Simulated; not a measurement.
# 2H-CrTe2 bilayer (AA) in a perpendicular field, part 3 of 3

Wanted: the out-of-plane response of the 2H-CrTe2 bilayer (AA). A positive field points along +c.

Plane-wave DFT, r2SCAN-D4, built-in PAW.

So far. Step 7 (Atoms held, field -0.2 V/Å): The dipole is -0.143 e·Å, and the gap 0.305 eV. Step 8 (Single point, field 0.35 V/Å): The dipole is 0.252 e·Å, and the gap 0.140 eV.

### Step 9. Response, atoms held

This step: plane-wave DFT, r2SCAN-D4, built-in PAW; response to a field along the normal, atoms held.

The dipoles give the slope, and the difference of two potentials shows where the field is screened.

This step gave:

```yaml
equivalent_conductor_thickness_p_eps_0ae: 12.39 Å
distance_between_the_outer_atoms: 11.02 Å
```

Dipole of the cell against applied field:

| applied field (V/Å) | dipole of the cell (e·Å) |
| --- | --- |
| -0.200 | -0.143 |
| -0.100 | -0.0713 |
| 0.000 | 9.8e-7 |
| 0.100 | 0.0713 |
| 0.200 | 0.143 |
| 0.350 | 0.252 |

Local field over the applied field, running mean. From the potentials at -0.1 and 0.1 V/Å; running mean over 2.5 Å. The local field over applied field by z:

| z (Å) | local field over applied field |
| --- | --- |
| 4.5 | 0.997 |
| 5.0 | 0.991 |
| 5.5 | 0.975 |
| 6.0 | 0.934 |
| 6.5 | 0.847 |
| 7.0 | 0.707 |
| 7.5 | 0.539 |
| 8.0 | 0.367 |
| 8.5 | 0.210 |
| 9.0 | 0.0985 |
| 9.5 | 0.0521 |
| 10.0 | 0.0340 |
| 10.5 | 0.0228 |
| 11.0 | 0.0249 |
| 11.5 | 0.0353 |
| 12.0 | 0.0506 |
| 12.5 | 0.101 |
| 13.0 | 0.201 |
| 13.5 | 0.315 |
| 14.0 | 0.405 |
| 14.5 | 0.440 |
| 15.0 | 0.407 |
| 15.5 | 0.319 |
| 16.0 | 0.205 |
| 16.5 | 0.104 |
| 17.0 | 0.0516 |
| 17.5 | 0.0357 |
| 18.0 | 0.0252 |
| 18.5 | 0.0227 |
| 19.0 | 0.0335 |
| 19.5 | 0.0512 |
| 20.0 | 0.0961 |
| 20.5 | 0.205 |
| 21.0 | 0.361 |
| 21.5 | 0.533 |
| 22.0 | 0.701 |
| 22.5 | 0.843 |
| 23.0 | 0.931 |
| 23.5 | 0.974 |
| 24.0 | 0.991 |
| 24.5 | 0.997 |

Electrons, planar mean, per unit field. Table of induced electron density by z:

| z (Å) | induced electron density (e/Å³ per V/Å) |
| --- | --- |
| 4.5 | 1.3e-5 |
| 5.0 | 4.0e-5 |
| 5.5 | 1.2e-4 |
| 6.0 | 3.3e-4 |
| 6.5 | 8.6e-4 |
| 7.0 | 0.00189 |
| 7.5 | 0.00316 |
| 8.0 | 0.00281 |
| 8.5 | 7.7e-4 |
| 9.0 | 7.6e-4 |
| 9.5 | 4.4e-4 |
| 10.0 | -5.8e-4 |
| 10.5 | -2.0e-4 |
| 11.0 | 4.6e-4 |
| 11.5 | 2.0e-4 |
| 12.0 | -4.0e-4 |
| 12.5 | -6.3e-4 |
| 13.0 | -9.1e-4 |
| 13.5 | -0.00262 |
| 14.0 | -0.00189 |
| 14.5 | -3.5e-5 |
| 15.0 | 0.00183 |
| 15.5 | 0.00264 |
| 16.0 | 9.6e-4 |
| 16.5 | 6.3e-4 |
| 17.0 | 3.9e-4 |
| 17.5 | -1.6e-4 |
| 18.0 | -4.8e-4 |
| 18.5 | 1.7e-4 |
| 19.0 | 6.1e-4 |
| 19.5 | -4.4e-4 |
| 20.0 | -7.3e-4 |
| 20.5 | -7.6e-4 |
| 21.0 | -0.00274 |
| 21.5 | -0.00320 |
| 22.0 | -0.00194 |
| 22.5 | -8.8e-4 |
| 23.0 | -3.4e-4 |
| 23.5 | -1.2e-4 |
| 24.0 | -4.2e-5 |
| 24.5 | -1.4e-5 |

The smaller of the gaps on the path and on the k-mesh, counted as 0 under 0.03 eV. Table of gap by applied field:

| applied field (V/Å) | gap (eV) |
| --- | --- |
| -0.200 | 0.305 |
| -0.100 | 0.439 |
| 0.000 | 0.565 |
| 0.100 | 0.439 |
| 0.200 | 0.305 |
| 0.350 | 0.140 |

By hand: between -0.1 and 0.1 V/Å the dipole changes by 0.1425 e·Å, a slope of 0.7127 e·Å²/V. A perfect conductor of thickness t has p = ε₀AEt, so t = 180.95 × 0.7127 / 10.412 = 12.39 Å (e/ε₀ = 180.95 V·Å, A in Å²).

The induced dipole is that of a conductor 12.39 Å thick.

### Step 10. The same run with other settings

This step: plane-wave DFT, r2SCAN-D4, built-in PAW.

A run with a changed input: it repeats the earlier run at 0.1 V/Å with accuracy to high, kpoints.mp_grid.grid from [18, 18, 1] to [9, 9, 1], scf.mixing.algorithm to msr1 and scf.mixing.beta to 0.5.

File input.yaml:

```yaml
crystal:
  lattice:
    - [3.4674491345, 0.0, 0.0]
    - [-1.7337245673, 3.0028990368, 0.0]
    - [0.0, 0.0, 29.0179016402]
  atoms:
    - { symbol: Te, position: [0.3333333333, 0.6666666667, 0.3101533706] }
    - { symbol: Cr, position: [0.0, 0.0, 0.3683214386] }
    - { symbol: Te, position: [0.3333333333, 0.6666666667, 0.4265174804] }
    - { symbol: Te, position: [0.3333333333, 0.6666666667, 0.5734825196] }
    - { symbol: Cr, position: [0.0, 0.0, 0.6316785614] }
    - { symbol: Te, position: [0.3333333333, 0.6666666667, 0.6898466294] }
kpoints:
  mp_grid: { grid: [9, 9, 1] }
  band_path:
    path: [[0, 0, 0], [0.5, 0, 0], [0.33333333, 0.33333333, 0], [0, 0, 0]]
    npoints: 16
hamiltonian:
  xc: r2scan
  dispersion: d4
scf:
  occupations: { method: fermi_dirac, width: 0.02585 }
  convergence: { dr2_threshold: 1.0e-10 }
  mixing: { algorithm: msr1, beta: 0.5 }
efield:
  axis: 3
  dipole_correction: true
  ramp_position: 0.9683
  ramp_width: 0.0634
  amplitude: 0.1
output:
  write_potential: true
  write_density: true
  volumetric_format: npy
accuracy: high
```

Command:

```bash
> dft run input.yaml --threads 4 --pin off --max-ram 12288MiB --backend cpu --events-out ev --progress --plain --runs-dir out
```

Numbers of over 12 decimals in the logs are rounded to 6 here.

Log:

```text
[...]
Crystal: 6 atoms, lattice volume = 302.146 Å³
Basis set: ecut = 500 eV, 7701 PW (Γ), exchange–correlation on 120×120×960 points (64 copies of the dense FFT grid, shifted against one another)
Bands: 56, of which v1, the nominal top of the filled ones, is band 46 counted from 1 (45 counted from 0)
Symmetry: 6 space group operations
k-points: 12 of 81 (time reversal used)
[...]
SCF iter   1: F=—  HF=-34745.479869 eV  |F-HF|=—  |Δ(HF+E_count)|=         —  Δρ=1.22e-2  dr2=1.33e0  dr2_τ=3.20e-2  ethr=1.77e-3  p=0.000 e·Å  D=1.84e-14 V/Å  ΔV_dip=-0.00 eV  dr2_dipole=4.59e-1  V_vac-E_F(+/−)=5.64/2.99 eV  ⟨swp⟩=11.3  Hψ=3059  notcnv=0  defer=2
[...]
SCF iter  22: F=-34745.448530 eV  HF=-34745.448530 eV  |F-HF|=7.57e-10  |Δ(HF+E_count)|=  2.11e-10  Δρ=8.20e-8  dr2=2.21e-11  dr2_τ=7.68e-13  ethr=1.00e-12  p=0.071 e·Å  D=4.27e-2 V/Å  ΔV_dip=-1.24 eV  dr2_dipole=6.13e-13  V_vac-E_F(+/−)=5.34/3.93 eV  ⟨swp⟩=2.8  Hψ=1342  notcnv=0
SCF 1 converged in 22 iterations: F = -34745.448530 eV  dr2 = 2.21e-11
[...]
SCF converged after 22 iterations
Free energy (F): -34745.448530 eV
[...]
Internal energy: -34745.448525 eV  (E = F + TS)
E sigma→0 (E₀):  -34745.448527 eV
Entropy (-TS):   -0.000005 eV (-0.001 meV/atom)
Fermi energy:    3.122700 eV
Dipole field:    D = 0.042683 V/Å  (p = 0.071270 e·Å, saw-weighted, corrected)
Work function:   not extracted (applied field tilts the vacuum); planar V_es + V_field profile in the machine report
[...]
--- Band table (eV; the first three rows and the last of 12) ---
  k-point 0: bands = [... 42 lower, 2.1498, 2.1498, 2.4862, 2.7350, 6.0217, 6.0217, 6.0422, 6.0422, ... 6 higher]
  k-point 1: bands = [... 42 lower, 1.9796, 2.1339, 2.4796, 2.6981, 5.1112, 5.2014, 5.2934, 5.3756, ... 6 higher]
  k-point 2: bands = [... 42 lower, 1.7910, 1.8678, 2.3261, 2.4843, 4.0454, 4.2253, 4.5056, 4.7316, ... 6 higher]
  k-point 11: bands = [... 42 lower, 1.2907, 1.5837, 2.7660, 2.9033, 3.3420, 3.4781, 4.1135, 4.2820, ... 6 higher]
```

The job ended after 42 s (4 threads of Arm Neoverse V1, shared host; peak memory 1.6 GiB).

| quantity | this run | earlier run | difference |
| --- | --- | --- | --- |
| dipole along the normal (e·Å) | 0.07127 | 0.07127 | 3.5e-7 |
| gap along the path (eV) | 0.4387 | 0.4388 | -5.6e-5 |
| smallest direct gap along the path (eV) | 0.4387 | 0.4388 | -5.6e-5 |

Nothing in the table moves by 0.01 in its unit (for the dipole 0.5 % and 5e-5 e·Å). The run took 22 SCF cycles against 18.

The change did no harm here.

### Step 11. A changed input

Another changed input: it repeats the earlier run at 0.1 V/Å with scf.occupations.method from fermi_dirac to gaussian and scf.occupations.width from 0.02585 to 0.001.

Edit input.yaml of step 10 so:

```diff
@@ -13,3 +13,3 @@
 kpoints:
-  mp_grid: { grid: [9, 9, 1] }
+  mp_grid: { grid: [18, 18, 1] }
   band_path:
@@ -21,5 +21,4 @@
 scf:
-  occupations: { method: fermi_dirac, width: 0.02585 }
+  occupations: { method: gaussian, width: 0.001 }
   convergence: { dr2_threshold: 1.0e-10 }
-  mixing: { algorithm: msr1, beta: 0.5 }
 efield:
@@ -34,2 +33 @@
   volumetric_format: npy
-accuracy: high
```

Log:

```text
[...]
Crystal: 6 atoms, lattice volume = 302.146 Å³
Basis set: ecut = 500 eV, 7701 PW (Γ), exchange–correlation on 108×108×864 points (64 copies of the dense FFT grid, shifted against one another)
Bands: 56, of which v1, the nominal top of the filled ones, is band 46 counted from 1 (45 counted from 0)
Symmetry: 6 space group operations
k-points: 37 of 324 (time reversal used)
[...]
SCF iter   1: F=—  HF=-34745.478041 eV  |F-HF|=—  |Δ(HF+E_count)|=         —  Δρ=1.25e-2  dr2=1.52e0  dr2_τ=3.27e-2  ethr=1.77e-3  p=0.000 e·Å  D=1.43e-13 V/Å  ΔV_dip=-0.00 eV  dr2_dipole=5.68e-1  V_vac-E_F(+/−)=5.65/2.99 eV  ⟨swp⟩=8.9  Hψ=8832  notcnv=0  defer=4
[...]
SCF iter  24: F=-34745.448476 eV  HF=-34745.448476 eV  |F-HF|=9.46e-11  |Δ(HF+E_count)|=  7.28e-11  Δρ=5.56e-8  dr2=4.84e-11  dr2_τ=2.67e-13  ethr=1.00e-12  p=0.071 e·Å  D=4.27e-2 V/Å  ΔV_dip=-1.24 eV  dr2_dipole=4.18e-12  V_vac-E_F(+/−)=5.35/3.93 eV  ⟨swp⟩=2.4  Hψ=4126  notcnv=0
SCF 1 converged in 24 iterations: F = -34745.448476 eV  dr2 = 4.84e-11
[...]
SCF converged after 24 iterations
Free energy (F): -34745.448476 eV
[...]
Internal energy: -34745.448476 eV  (E = F + TS)
E sigma→0 (E₀):  -34745.448476 eV
Fermi energy:    3.122461 eV
Dipole field:    D = 0.042674 V/Å  (p = 0.071255 e·Å, saw-weighted, corrected)
Work function:   not extracted (applied field tilts the vacuum); planar V_es + V_field profile in the machine report
[...]
--- Band table (eV; the first three rows and the last of 37) ---
  k-point 0: bands = [... 42 lower, 2.1500, 2.1500, 2.4861, 2.7350, 6.0216, 6.0216, 6.0420, 6.0420, ... 6 higher]
  k-point 1: bands = [... 42 lower, 2.1053, 2.1488, 2.4874, 2.7283, 5.7461, 5.7702, 5.9039, 5.9224, ... 6 higher]
  k-point 2: bands = [... 42 lower, 1.9798, 2.1340, 2.4795, 2.6981, 5.1110, 5.2013, 5.2934, 5.3757, ... 6 higher]
  k-point 36: bands = [... 42 lower, 1.2906, 1.5837, 2.7656, 2.9031, 3.3418, 3.4781, 4.1134, 4.2817, ... 6 higher]
```

The job ended after 84 s (4 threads; peak memory 1.7 GiB; 5.5 min of CPU time).

Numbers from this step:

```
gap on the k-mesh                  : 0.4387 eV
dipole along the normal            : 0.07125 e·Å
gap along the path                 : 0.4387 eV
smallest direct gap along the path : 0.4387 eV
gap, the smaller of path and mesh  : 0.4387 eV
```

The electronic bands at the labelled points (eV, zero at the Fermi level of the run, which the smearing sets inside the gap):

| point | band 43 | band 44 | band 45 | band 46 | band 47 | band 48 | band 49 | band 50 |
| --- | --- | --- | --- | --- | --- | --- | --- | --- |
| Γ | -0.97 | -0.97 | -0.64 | -0.39 | 2.90 | 2.90 | 2.92 | 2.92 |
| halfway | -1.34 | -1.27 | -0.87 | -0.72 | 0.79 | 0.97 | 1.38 | 1.45 |
| M | -1.04 | -0.98 | -0.88 | -0.85 | 0.44 | 0.57 | 0.62 | 0.76 |
| halfway | -1.82 | -1.51 | -0.54 | -0.40 | 0.39 | 0.53 | 0.82 | 0.97 |
| K | -1.83 | -1.54 | -0.36 | -0.22 | 0.22 | 0.36 | 0.99 | 1.16 |
| halfway | -1.44 | -1.08 | -0.77 | -0.63 | 0.68 | 0.85 | 0.90 | 1.03 |
| Γ | -0.97 | -0.97 | -0.64 | -0.39 | 2.90 | 2.90 | 2.92 | 2.92 |

| quantity | this run | earlier run | difference |
| --- | --- | --- | --- |
| dipole along the normal (e·Å) | 0.07125 | 0.07127 | -1.5e-5 |
| gap along the path (eV) | 0.4387 | 0.4388 | -9.8e-5 |
| smallest direct gap along the path (eV) | 0.4387 | 0.4388 | -9.8e-5 |

Nothing in the table moves by 0.01 in its unit (for the dipole 0.5 % and 5e-5 e·Å). The run took 24 SCF cycles against 18.

The path shows a direct gap of 0.44 eV (valence top at K, conduction bottom at K).

### Step 12. Outcome

* gap without field: 0.565 eV
* ionisation energy, upper face: 4.95 eV
* electron affinity, upper face: 4.38 eV
* equivalent conductor thickness, atoms held: 12.4 Å

What this shows: The induced dipole equals that of a perfect conductor 12.39 Å thick, while the outer atoms lie 11.02 Å apart; an out-of-plane ε follows only once a thickness t is chosen, by 1 − 1/ε = 12.39 Å / t. The gap goes from 0.56 eV to 0.14 eV at 0.35 V/Å. With the field reversed the gap is 0.31 eV at -0.2 V/Å. Semilocal functionals give gaps that are too small, and excitons are not included. The main runs have no spin polarisation; a magnetic state could lie lower and would change these results. Spin-orbit coupling is left out, which matters for the bands of elements this heavy.

[Logs are printed without paths, hosts, clocks, repeated set-up lines and the standing remarks that a program may print on its own settings, such as how far it seeks lower states.]

[Hosts, paths, dates, database ids (printed as entryN), source tags and the programs' standing remarks are cut or masked in the printed files.]

[Maps of the electrostatic potential energy from the program leave out the sawtooth potential of an applied field or a dipole correction, so their vacuum need not be flat; planar profiles and work functions include it.]
